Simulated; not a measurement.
Computed results, one entry a study.

```
Phonons of ZrBPt in the AlB2 type
1.0
     3.69435    0.00000    0.00000
    -1.84718    3.19940    0.00000
     0.00000    0.00000    3.76598
Zr B Pt
1 1 1
Direct
  0.00000 0.00000 0.00000
  0.33333 0.66667 0.50000
  0.66667 0.33333 0.50000
# method: DFT PBEsol, scalar-relativistic, plane waves, PAW; PAW set soft_1
# program: unnamed code
# settings of one run: cutoff 420 eV, 6×6×6 k-mesh, Methfessel-Paxton occupations, smearing width 0.2 eV, 3×3×2 q-mesh, PAW set soft 1
# cost: 6 runs, 3.6 min in all on 4 threads of Arm Neoverse V1, shared host (the runs of this entry)
# notes: The structure was built from a prototype and need not be the compound’s stable phase. The program’s warnings: vibrations at or below zero. No spin–orbit coupling, which matters for Pt. The structure is a hand-built model. The structure was built by hand as an ordered model, and its stability against other phases was not tested.
# phonon run of the rows without a label of their own: PBEsol, q 3×3×2, k 6×6×6
# softest mode on the q mesh: -164 cm⁻¹ at q = (0, -0.333, 0)
# highest frequency, solved or plainly interpolated: 524 cm⁻¹
```

[Logs are printed without paths, hosts, clocks, repeated set-up lines and the standing remarks that a program may print on its own settings, such as how far it seeks lower states.]

[Hosts, paths, dates, database ids (printed as entryN), source tags and the programs' standing remarks are cut or masked in the printed files.]
